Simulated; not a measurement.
Records of electronic-structure calculations.

```
! title: Na3Be3P2: relaxing a made-up structure
! method: DFT, PBE, plane-wave PAW, files of the set soft_1, scalar-relativistic, no spin, cell and ions relaxed at zero pressure; PAW set soft_1
! program: unnamed code
! settings: cutoff 420 eV, 7×7×7 k-mesh, Fermi-Dirac occupations, smearing width 0.05 eV, PAW set soft 1
! cost: 1 run, 19 s in all on 4 threads of Arm Neoverse V1, shared host (the runs of this entry)
! space group, relaxed: R-3m
! conventional cell: a = 5.061, b = 5.061, c = 18.212 Å; α = 90.0°, β = 90.0°, γ = 120.0°
! volume per atom: 16.83 Å³ (guess 14.79)
CELL_PARAMETERS angstrom
2.53057 1.46103 6.07081
-2.53057 1.46103 6.07081
0.00000 -2.92205 6.07081
ATOMIC_POSITIONS crystal
P 0.24984 0.24984 0.24984
P 0.75016 0.75016 0.75016
Na 0.91057 0.91057 0.91057
Na 0.08943 0.08943 0.08943
Na 0.50000 0.50000 0.50000
Be 0.50000 0.00000 0.50000
Be 0.00000 0.50000 0.50000
Be 0.50000 0.50000 0.00000
```

[Logs are printed without paths, hosts, clocks, repeated set-up lines and the standing remarks that a program may print on its own settings, such as how far it seeks lower states.]

[Hosts, paths, dates, database ids (printed as entryN), source tags and the programs' standing remarks are cut or masked in the printed files.]
